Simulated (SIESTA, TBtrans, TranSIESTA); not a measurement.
# Green-function transport: Cu(111) with the stacking steps -, first of a series

Aim: the trend of the conductance over a series that starts from Cu(111) with the stacking steps -. The current runs along the third cell vector; the first and last atoms are layers of the leads.

Method: PBE, numerical atomic orbitals (DZP), PseudoDojo norm-conserving files converted to PSML; Green functions with half-infinite leads, in the first sound run; inputs show where later runs differ, in SIESTA 5.4.2, TranSIESTA 5.4.2 and TBtrans 5.4.2.

Most raw output is cut from this account.

In doubt: a PseudoDojo file used here is known to give poor structures and forces, which bears on pressures, cells, forces and phonons.

## 1. Starting point

The cell holds 14 atoms: 14 Cu. Cell: a = 2.574 Å, b = 2.574 Å, c = 29.422 Å, α = 90.0°, β = 90.0°, γ = 60.0°. Regions: left electrode layer, 3 atoms (3 Cu); scattering region, 8 atoms (8 Cu); right electrode layer, 3 atoms (3 Cu). The structure's axis is c.

Coordinates:

```
Cu
1.0
     2.57387    0.00000    0.00000
     1.28693    2.22904    0.00000
     0.00000    0.00000   29.42177
Cu
14
Direct
  0.00000 0.00000 0.03571
  0.33333 0.33333 0.10714
  0.66667 0.66667 0.17857
  0.00000 0.00000 0.25000
  0.33333 0.33333 0.32143
  0.66667 0.66667 0.39286
  0.33333 0.33333 0.46429
  0.66667 0.66667 0.53571
  0.00000 0.00000 0.60714
  0.33333 0.33333 0.67857
  0.66667 0.66667 0.75000
  0.00000 0.00000 0.82143
  0.33333 0.33333 0.89286
  0.66667 0.66667 0.96429
```

## 2. One principal layer of the lead

The half-infinite leads enter through self-energies, which come from the Hamiltonian of one bulk principal layer. This run also gives the lead's Fermi level, to which the junction is matched.

Input file ELEC.fdf:

```
SystemLabel ELEC
NumberOfAtoms 3
NumberOfSpecies 1
%block ChemicalSpeciesLabel
  1 29 Cu
%endblock ChemicalSpeciesLabel
LatticeConstant 1.0 Ang
%block LatticeVectors
  2.573869 0.000000 0.000000
  1.286934 2.229036 0.000000
  0.000000 0.000000 6.304665
%endblock LatticeVectors
AtomicCoordinatesFormat Ang
%block AtomicCoordinatesAndAtomicSpecies
  0.000000 0.000000 1.050777 1
  1.286934 0.743012 3.152332 1
  2.573869 1.486024 5.253887 1
%endblock AtomicCoordinatesAndAtomicSpecies
XC.Functional GGA
XC.Authors PBE
PAO.BasisSize DZP
PAO.EnergyShift 0.01 Ry
PAO.SplitNorm 0.15
Mesh.Cutoff 300 Ry
ElectronicTemperature 300 K
Spin non-polarized
MaxSCFIterations 200
SCF.MustConverge true
SCF.DM.Tolerance 0.0001
SCF.H.Tolerance 0.001 eV
SCF.Mixer.Method Pulay
SCF.Mixer.Weight 0.05
SCF.Mixer.History 10
WriteMullikenPop 1
%block kgrid.MonkhorstPack
  10 0 0 0.0
  0 10 0 0.0
  0 0 16 0.0
%endblock kgrid.MonkhorstPack
Diag.ParallelOverK true
TS.HS.Save true
TS.DE.Save true
```

The run is started by

```
> OMP_NUM_THREADS=1 mpirun -n 4 siesta ELEC.fdf > s0.lead.out
```

The job ended after 14 s (4 MPI ranks of Arm Neoverse V1, shared host; peak memory 0.63 GiB).

Numbers from this step:

* free energy: -15474.9949 eV
* Fermi energy: -1.013 eV
* orbitals: 57
* largest coupling past the next principal layer: 0 eV

SIESTA lists orbital radii in bohr. The longest on the lead's atoms, 6.29 bohr, is 3.33 Å, so two such orbitals overlap up to 6.66 Å; the nearest atoms of layers two apart are 8.54 Å apart. The projectors of the pseudopotentials let the Hamiltonian reach a little farther than the overlap.

A principal layer may touch only the next one. The stored Hamiltonian has no element past the next layer.

## 3. Self-consistent junction, 0 V, 14 atoms, case reversed stacking steps 1

This step: PBE, numerical atomic orbitals (DZP), PseudoDojo norm-conserving files converted to PSML; open system by non-equilibrium Green functions (TranSIESTA 5.4.2).

The scattering region is made self-consistent with the leads attached; the density comes from a contour in the complex plane, and the charge is free to flow in or out.

Input file DEV.fdf:

```
SystemLabel DEV
NumberOfAtoms 14
NumberOfSpecies 1
%block ChemicalSpeciesLabel
  1 29 Cu
%endblock ChemicalSpeciesLabel
LatticeConstant 1.0 Ang
%block LatticeVectors
  2.573869 0.000000 0.000000
  1.286934 2.229036 0.000000
  0.000000 0.000000 29.421770
%endblock LatticeVectors
AtomicCoordinatesFormat Ang
%block AtomicCoordinatesAndAtomicSpecies
  0.000000 0.000000 1.050777 1
  1.286934 0.743012 3.152332 1
  2.573869 1.486024 5.253887 1
  0.000000 0.000000 7.355442 1
  1.286934 0.743012 9.456997 1
  2.573869 1.486024 11.558552 1
  1.286934 0.743012 13.660107 1
  2.573869 1.486024 15.761662 1
  0.000000 0.000000 17.863217 1
  1.286934 0.743012 19.964772 1
  2.573869 1.486024 22.066327 1
  0.000000 0.000000 24.167882 1
  1.286934 0.743012 26.269437 1
  2.573869 1.486024 28.370992 1
%endblock AtomicCoordinatesAndAtomicSpecies
XC.Functional GGA
XC.Authors PBE
PAO.BasisSize DZP
PAO.EnergyShift 0.01 Ry
PAO.SplitNorm 0.15
Mesh.Cutoff 300 Ry
ElectronicTemperature 300 K
Spin non-polarized
MaxSCFIterations 200
SCF.MustConverge true
SCF.DM.Tolerance 0.002
SCF.H.Tolerance 0.03 eV
TS.SCF.DM.Tolerance 0.0001
TS.SCF.H.Tolerance 2.205e-04 Ry
SCF.Mixer.Method Pulay
SCF.Mixer.Weight 0.05
SCF.Mixer.History 10
WriteMullikenPop 1
%block kgrid.MonkhorstPack
  10 0 0 0.0
  0 10 0 0.0
  0 0 2 0.0
%endblock kgrid.MonkhorstPack
%block TS.Elecs
  Left
  Right
%endblock TS.Elecs
%block TS.Elec.Left
  HS ELEC.TSHS
  DM-init bulk
  chemical-potential Left
  semi-inf-direction -A3
  electrode-position 1
  bulk true
  Eta 0.0001 eV
  Out-of-core true
  tbt.Out-of-core false
%endblock TS.Elec.Left
%block TS.Elec.Right
  HS ELEC.TSHS
  DM-init bulk
  chemical-potential Right
  semi-inf-direction +A3
  electrode-position end -1
  bulk true
  Eta 0.0001 eV
  Out-of-core true
  tbt.Out-of-core false
%endblock TS.Elec.Right
%block TS.ChemPots
  Left
  Right
%endblock TS.ChemPots
%block TS.ChemPot.Left
  mu V/2
  contour.eq
    begin
      C-Left
      T-Left
    end
%endblock TS.ChemPot.Left
%block TS.Contour.C-Left
  part circle
  from -130.0 eV + V/2 to -10 kT + V/2
  points 40
  method g-legendre
%endblock TS.Contour.C-Left
%block TS.Contour.T-Left
  part tail
  from prev to inf
  points 10
  method g-fermi
%endblock TS.Contour.T-Left
%block TS.ChemPot.Right
  mu -V/2
  contour.eq
    begin
      C-Right
      T-Right
    end
%endblock TS.ChemPot.Right
%block TS.Contour.C-Right
  part circle
  from -130.0 eV - V/2 to -10 kT - V/2
  points 40
  method g-legendre
%endblock TS.Contour.C-Right
%block TS.Contour.T-Right
  part tail
  from prev to inf
  points 10
  method g-fermi
%endblock TS.Contour.T-Right
TS.Elecs.Neglect.Principal true
TS.Contours.Eq.Pole 2.5 eV
%block TS.Contours.nEq
  neq
%endblock TS.Contours.nEq
%block TS.Contour.nEq.neq
  part line
  from -|V|/2 - 5 kT to |V|/2 + 5 kT
  delta 0.02 eV
  method mid-rule
%endblock TS.Contour.nEq.neq
Diag.ParallelOverK true
SaveElectrostaticPotential true
DM.UseSaveDM true
SolutionMethod transiesta
TS.Voltage 0 eV
TS.SCF.dQ.Converge false
TS.Contours.nEq.Eta 0.005 eV
```

The run is started by

```
> OMP_NUM_THREADS=1 mpirun -n 4 siesta DEV.fdf > s0.scf0.out
```

Run time: 2.3 min. Hardware: 4 MPI ranks; peak memory 0.8 GiB.

Numbers from this step:

```
orbitals                         : 266
excess charge of the open region : -4.12e-4 e
```

The open region is not held to a fixed charge; it ends 4.1e-4 electron under neutrality, which is small.

## 4. T(E) at 0 V, 14 atoms, case reversed stacking steps 1

This step: PBE, numerical atomic orbitals (DZP), PseudoDojo norm-conserving files converted to PSML; open system by non-equilibrium Green functions (TBtrans 5.4.2).

With the Hamiltonian fixed, the transmission follows on an energy grid along the real axis; no further self-consistency is needed.

Input file TBT.fdf:

```
TS.Voltage 0 eV
%block TBT.k
  20 0 0 0.0
  0 20 0 0.0
  0 0 1 0.0
%endblock TBT.k
%block TBT.Contour.line
  from -1.02 eV to 1.02 eV
  delta 0.04 eV
  method mid-rule
%endblock TBT.Contour.line
TBT.T.Bulk true
TBT.DOS.Gf true
TBT.T.Eig 0
TBT.Elecs.Eta 0.0001 eV
%include DEV.fdf
```

The run is started by

```
> OMP_NUM_THREADS=1 mpirun -n 4 tbtrans TBT.fdf > s0.tbt0.out
```

The job ended after 61 s (4 MPI ranks; peak memory 0.18 GiB).

Numbers from this step:

```yaml
transmission_at_the_fermi_level: 0.7601
open_channels_of_the_lead: 0.8022
conductance: 0.7612 G₀
conductance_per_area: 1.03e15 S/m²
```

One spin. The transmission by energy, zero at the Fermi level:

energy (eV), transmission and a bar from the least value:
```
   -1.000      0.556 
   -0.960      0.557 
   -0.880      0.600 ####
   -0.840      0.631 #######
   -0.800      0.639 ########
   -0.720      0.651 #########
   -0.680      0.655 ##########
   -0.640      0.659 ##########
   -0.560      0.663 ###########
   -0.520      0.651 #########
   -0.440      0.655 ##########
   -0.400      0.658 ##########
   -0.360      0.661 ##########
   -0.280      0.690 #############
   -0.240      0.737 ##################
   -0.200      0.747 ###################
   -0.120      0.761 ####################
   -0.080      0.766 #####################
   -0.040      0.756 ####################
    0.000      0.760 ####################
    0.040      0.764 #####################
    0.080      0.768 #####################
    0.120      0.771 #####################
    0.200      0.762 #####################
    0.240      0.765 #####################
    0.280      0.768 #####################
    0.360      0.772 ######################
    0.400      0.774 ######################
    0.440      0.780 ######################
    0.520      0.792 #######################
    0.560      0.797 ########################
    0.600      0.857 ##############################
    0.640      0.835 ############################
    0.680      0.839 ############################
    0.720      0.841 ############################
    0.800      0.844 #############################
    0.840      0.845 #############################
    0.880      0.845 #############################
    0.960      0.831 ###########################
    1.000      0.831 ###########################
```

At the mean Fermi level; k in fractions of b1, b2. Transmission by k, the first 40 of 202 rows:

| k1 | k2 | weight | t |
| --- | --- | --- | --- |
| -0.45 | 1.93e-17 | 0.005 | 0.9992 |
| -0.4 | 5.56e-18 | 0.005 | 0.9998 |
| -0.35 | -8.15e-18 | 0.005 | 0.9999 |
| -0.3 | 1.35e-17 | 0.005 | 0.9998 |
| -0.25 | 1.65e-17 | 0.005 | 0.9998 |
| -0.2 | 2.78e-18 | 0.005 | 0.9997 |
| -0.15 | 6.74e-18 | 0.005 | 0.9997 |
| -0.1 | 1.39e-18 | 0.005 | 0.9979 |
| -0.05 | 6.95e-19 | 0.005 | 1.07e-10 |
| 0 | 0 | 0.0025 | 2.23e-11 |
| 0.5 | -3.30e-17 | 0.0025 | 0.2016 |
| -0.45 | 0.05 | 0.005 | 0.429 |
| -0.4 | 0.05 | 0.005 | 0.9996 |
| -0.35 | 0.05 | 0.005 | 0.9999 |
| -0.3 | 0.05 | 0.005 | 0.9999 |
| -0.25 | 0.05 | 0.005 | 0.9997 |
| -0.2 | 0.05 | 0.005 | 0.9997 |
| -0.15 | 0.05 | 0.005 | 0.9997 |
| -0.1 | 0.05 | 0.005 | 0.9995 |
| -0.05 | 0.05 | 0.005 | 1.24e-7 |
| 0 | 0.05 | 0.005 | 1.07e-10 |
| 0.05 | 0.05 | 0.005 | 1.07e-10 |
| 0.1 | 0.05 | 0.005 | 1.24e-7 |
| 0.15 | 0.05 | 0.005 | 0.9995 |
| 0.2 | 0.05 | 0.005 | 0.9997 |
| 0.25 | 0.05 | 0.005 | 0.9997 |
| 0.3 | 0.05 | 0.005 | 0.9998 |
| 0.35 | 0.05 | 0.005 | 0.9999 |
| 0.4 | 0.05 | 0.005 | 0.9999 |
| 0.45 | 0.05 | 0.005 | 0.9996 |
| 0.5 | 0.05 | 0.005 | 0.4277 |
| -0.45 | 0.1 | 0.005 | 0.002084 |
| -0.4 | 0.1 | 0.005 | 0.8738 |
| -0.35 | 0.1 | 0.005 | 0.9999 |
| -0.3 | 0.1 | 0.005 | 0.9999 |
| -0.25 | 0.1 | 0.005 | 0.9997 |
| -0.2 | 0.1 | 0.005 | 0.9996 |
| -0.15 | 0.1 | 0.005 | 0.9995 |
| -0.1 | 0.1 | 0.005 | 0.9996 |
| -0.05 | 0.1 | 0.005 | 0.9995 |

Mulliken DOS an atom, one spin over height of the atomic layer and energy from the Fermi level.

Ten even steps from '_' (0.110 states/eV) to '@' (0.292 states/eV), each cell a mean:
```
________________
__..............
................
::::::::::::::::
====++++==++====
................
________________
________________
________________
__..............
................
..::::::::::::::
::--====----::::
++**####****++==
------------==--
................
................
..::....::::::::
::::::::::::::::
--==++++======--
%%@@@@@@@@@@@@@@
::::----::------
```
Columns: height of the atomic layer (Å) from 7.36 to 22.1; rows upwards: energy from the Fermi level (eV) from -1 to 1.

One spin. The open channels of the lead by energy, zero at the Fermi level:

energy (eV), open channels of the lead and a bar from the least value:
```
   -1.000      0.617 
   -0.920      0.652 ####
   -0.880      0.682 #######
   -0.800      0.682 #######
   -0.720      0.712 ###########
   -0.640      0.712 ###########
   -0.600      0.712 ###########
   -0.520      0.697 #########
   -0.440      0.727 #############
   -0.360      0.727 #############
   -0.320      0.757 ################
   -0.240      0.802 #####################
   -0.160      0.802 #####################
   -0.120      0.802 #####################
   -0.040      0.802 #####################
    0.000      0.802 #####################
    0.040      0.802 #####################
    0.120      0.802 #####################
    0.160      0.787 ####################
    0.240      0.787 ####################
    0.320      0.787 ####################
    0.360      0.787 ####################
    0.440      0.817 #######################
    0.520      0.817 #######################
    0.600      0.877 ##############################
    0.640      0.847 ###########################
    0.720      0.847 ###########################
    0.800      0.847 ###########################
    0.880      0.847 ###########################
    0.920      0.847 ###########################
    1.000      0.832 #########################
```

One spin; device region. Table of density of states, device by energy, zero at the Fermi level; read off at these points:

| energy (eV) | density of states, device (states/eV) |
| --- | --- |
| -1.000 | 1.23 |
| -0.920 | 1.60 |
| -0.880 | 2.93 |
| -0.800 | 1.55 |
| -0.720 | 1.31 |
| -0.600 | 1.15 |
| -0.520 | 1.03 |
| -0.440 | 1.10 |
| -0.320 | 1.33 |
| -0.280 | 1.95 |
| -0.240 | 1.92 |
| -0.160 | 1.40 |
| -0.040 | 1.19 |
| 0.000 | 1.16 |
| 0.040 | 1.13 |
| 0.160 | 1.01 |
| 0.240 | 0.962 |
| 0.320 | 0.922 |
| 0.440 | 1.06 |
| 0.520 | 1.06 |
| 0.600 | 2.00 |
| 0.720 | 1.19 |
| 0.800 | 1.09 |
| 0.920 | 1.06 |
| 1.000 | 0.948 |

The conductance is 0.761 G0. By hand: With G0 = 2e²/h = 77.48 µS, G = 0.761 × 77.48 µS = 59.0 µS, a resistance of 17.0 kΩ a cell. Per area that is a resistance of 9.7e-4 Ω µm², or 0.0497 fΩ m² once the contact resistance of the lead's 0.8022 channels (thermal mean) is taken off.

## 5. Self-consistent junction, 0 V, 16 atoms, case reversed stacking steps 2

This step: PBE, numerical atomic orbitals (DZP), PseudoDojo norm-conserving files converted to PSML; open system by non-equilibrium Green functions (TranSIESTA 5.4.2).

System of this step: Cu(111) with the stacking steps - -. The cell holds 16 atoms: 16 Cu. Cell: a = 2.574 Å, b = 2.574 Å, c = 33.625 Å, α = 90.0°, β = 90.0°, γ = 60.0°. Regions: left electrode layer, 3 atoms (3 Cu); scattering region, 10 atoms (10 Cu); right electrode layer, 3 atoms (3 Cu). The structure's axis is c.

Changed here: reversed stacking steps 2.

DEV.fdf, as its differences from that of step 3:

```diff
@@ -1,3 +1,3 @@
 SystemLabel DEV
-NumberOfAtoms 14
+NumberOfAtoms 16
 NumberOfSpecies 1
@@ -10,3 +10,3 @@
   1.286934 2.229036 0.000000
-  0.000000 0.000000 29.421770
+  0.000000 0.000000 33.624880
 %endblock LatticeVectors
@@ -21,9 +21,11 @@
   1.286934 0.743012 13.660107 1
-  2.573869 1.486024 15.761662 1
-  0.000000 0.000000 17.863217 1
-  1.286934 0.743012 19.964772 1
-  2.573869 1.486024 22.066327 1
-  0.000000 0.000000 24.167882 1
-  1.286934 0.743012 26.269437 1
-  2.573869 1.486024 28.370992 1
+  0.000000 0.000000 15.761662 1
+  1.286934 0.743012 17.863217 1
+  2.573869 1.486024 19.964772 1
+  0.000000 0.000000 22.066327 1
+  1.286934 0.743012 24.167882 1
+  2.573869 1.486024 26.269437 1
+  0.000000 0.000000 28.370992 1
+  1.286934 0.743012 30.472547 1
+  2.573869 1.486024 32.574102 1
 %endblock AtomicCoordinatesAndAtomicSpecies
```

The run is started by

```
> OMP_NUM_THREADS=1 mpirun -n 4 siesta DEV.fdf > s1.scf0.out
```

It took 3.1 min on 4 MPI ranks; peak memory 0.83 GiB.

The open region is not held to a fixed charge; it ends 0.0021 electron under neutrality, which is small.

## 6. Transmission at zero bias, 16 atoms, case reversed stacking steps 2

This step: PBE, numerical atomic orbitals (DZP), PseudoDojo norm-conserving files converted to PSML; open system by non-equilibrium Green functions (TBtrans 5.4.2).

TBT.fdf is that of step 4.

The run is started by

```
> OMP_NUM_THREADS=1 mpirun -n 4 tbtrans TBT.fdf > s1.tbt0.out
```

Elapsed: 66 s, on 4 MPI ranks; peak memory 0.18 GiB.

One spin. Transmission against energy, zero at the Fermi level:

energy (eV), transmission and a bar from the least value:
```
   -1.000      0.558 
   -0.920      0.579 ##
   -0.880      0.610 ######
   -0.800      0.667 ###########
   -0.720      0.672 ############
   -0.640      0.676 ############
   -0.600      0.678 #############
   -0.520      0.666 ###########
   -0.440      0.673 ############
   -0.360      0.682 #############
   -0.320      0.692 ##############
   -0.240      0.764 ######################
   -0.160      0.787 ########################
   -0.120      0.792 #########################
   -0.080      0.795 #########################
   -0.040      0.782 #######################
    0.000      0.783 ########################
    0.040      0.783 ########################
    0.120      0.782 #######################
    0.160      0.767 ######################
    0.240      0.766 ######################
    0.320      0.767 ######################
    0.360      0.768 ######################
    0.440      0.772 ######################
    0.520      0.783 ########################
    0.600      0.845 ##############################
    0.640      0.826 ############################
    0.720      0.832 #############################
    0.800      0.833 #############################
    0.880      0.835 #############################
    0.920      0.834 #############################
    1.000      0.822 ############################
```

The conductance is 0.784 G0, 2.9 % over that of the case reversed stacking steps 1. Per area that is a resistance of 9.4e-4 Ω µm².

## 7. Self-consistent junction, 0 V, 15 atoms, case reversed stacking steps 3

This step: PBE, numerical atomic orbitals (DZP), PseudoDojo norm-conserving files converted to PSML; open system by non-equilibrium Green functions (TranSIESTA 5.4.2).

System of this step: Cu(111) with the stacking steps - - -. The cell holds 15 atoms: 15 Cu. Cell: a = 2.574 Å, b = 2.574 Å, c = 31.523 Å, α = 90.0°, β = 90.0°, γ = 60.0°. Regions: left electrode layer, 3 atoms (3 Cu); scattering region, 9 atoms (9 Cu); right electrode layer, 3 atoms (3 Cu). The structure's axis is c.

Changed here: reversed stacking steps 3.

DEV.fdf, as its differences from that of step 5:

```diff
@@ -1,3 +1,3 @@
 SystemLabel DEV
-NumberOfAtoms 16
+NumberOfAtoms 15
 NumberOfSpecies 1
@@ -10,3 +10,3 @@
   1.286934 2.229036 0.000000
-  0.000000 0.000000 33.624880
+  0.000000 0.000000 31.523325
 %endblock LatticeVectors
@@ -22,10 +22,9 @@
   0.000000 0.000000 15.761662 1
-  1.286934 0.743012 17.863217 1
-  2.573869 1.486024 19.964772 1
-  0.000000 0.000000 22.066327 1
-  1.286934 0.743012 24.167882 1
-  2.573869 1.486024 26.269437 1
-  0.000000 0.000000 28.370992 1
-  1.286934 0.743012 30.472547 1
-  2.573869 1.486024 32.574102 1
+  2.573869 1.486024 17.863217 1
+  0.000000 0.000000 19.964772 1
+  1.286934 0.743012 22.066327 1
+  2.573869 1.486024 24.167882 1
+  0.000000 0.000000 26.269437 1
+  1.286934 0.743012 28.370992 1
+  2.573869 1.486024 30.472547 1
 %endblock AtomicCoordinatesAndAtomicSpecies
```

The run is started by

```
> OMP_NUM_THREADS=1 mpirun -n 4 siesta DEV.fdf > s2.scf0.out
```

It took 2.9 min on 4 MPI ranks; peak memory 0.82 GiB.

The open region is not held to a fixed charge; it ends 1.7e-4 electron under neutrality, which is small.

## 8. T(E) at 0 V, 15 atoms, case reversed stacking steps 3

This step: PBE, numerical atomic orbitals (DZP), PseudoDojo norm-conserving files converted to PSML; open system by non-equilibrium Green functions (TBtrans 5.4.2).

TBT.fdf is that of step 6.

The run is started by

```
> OMP_NUM_THREADS=1 mpirun -n 4 tbtrans TBT.fdf > s2.tbt0.out
```

Run time: 63 s. Hardware: 4 MPI ranks; peak memory 0.19 GiB.

One spin. The transmission by energy, zero at the Fermi level:

```csv
energy (eV),transmission
-1.000,0.566
-0.920,0.607
-0.880,0.629
-0.800,0.650
-0.720,0.650
-0.640,0.652
-0.600,0.653
-0.520,0.644
-0.440,0.659
-0.360,0.683
-0.320,0.702
-0.240,0.783
-0.200,0.792
-0.160,0.789
-0.120,0.784
-0.040,0.764
0.000,0.763
0.040,0.763
0.120,0.765
0.160,0.753
0.240,0.760
0.320,0.765
0.360,0.767
0.440,0.772
0.520,0.788
0.600,0.850
0.640,0.836
0.720,0.839
0.800,0.840
0.880,0.840
0.920,0.839
1.000,0.825
```

The conductance is 0.765 G0, 0.54 % over that of the case reversed stacking steps 1. Per area that is a resistance of 9.7e-4 Ω µm², or 0.0445 fΩ m² once the contact resistance of the lead's 0.8022 channels (thermal mean) is taken off.

(Part 1 of 2 ends here.)

[Logs are printed without paths, hosts, clocks, repeated set-up lines and the standing remarks that a program may print on its own settings, such as how far it seeks lower states.]

[Hosts, paths, dates, database ids (printed as entryN), source tags and the programs' standing remarks are cut or masked in the printed files.]
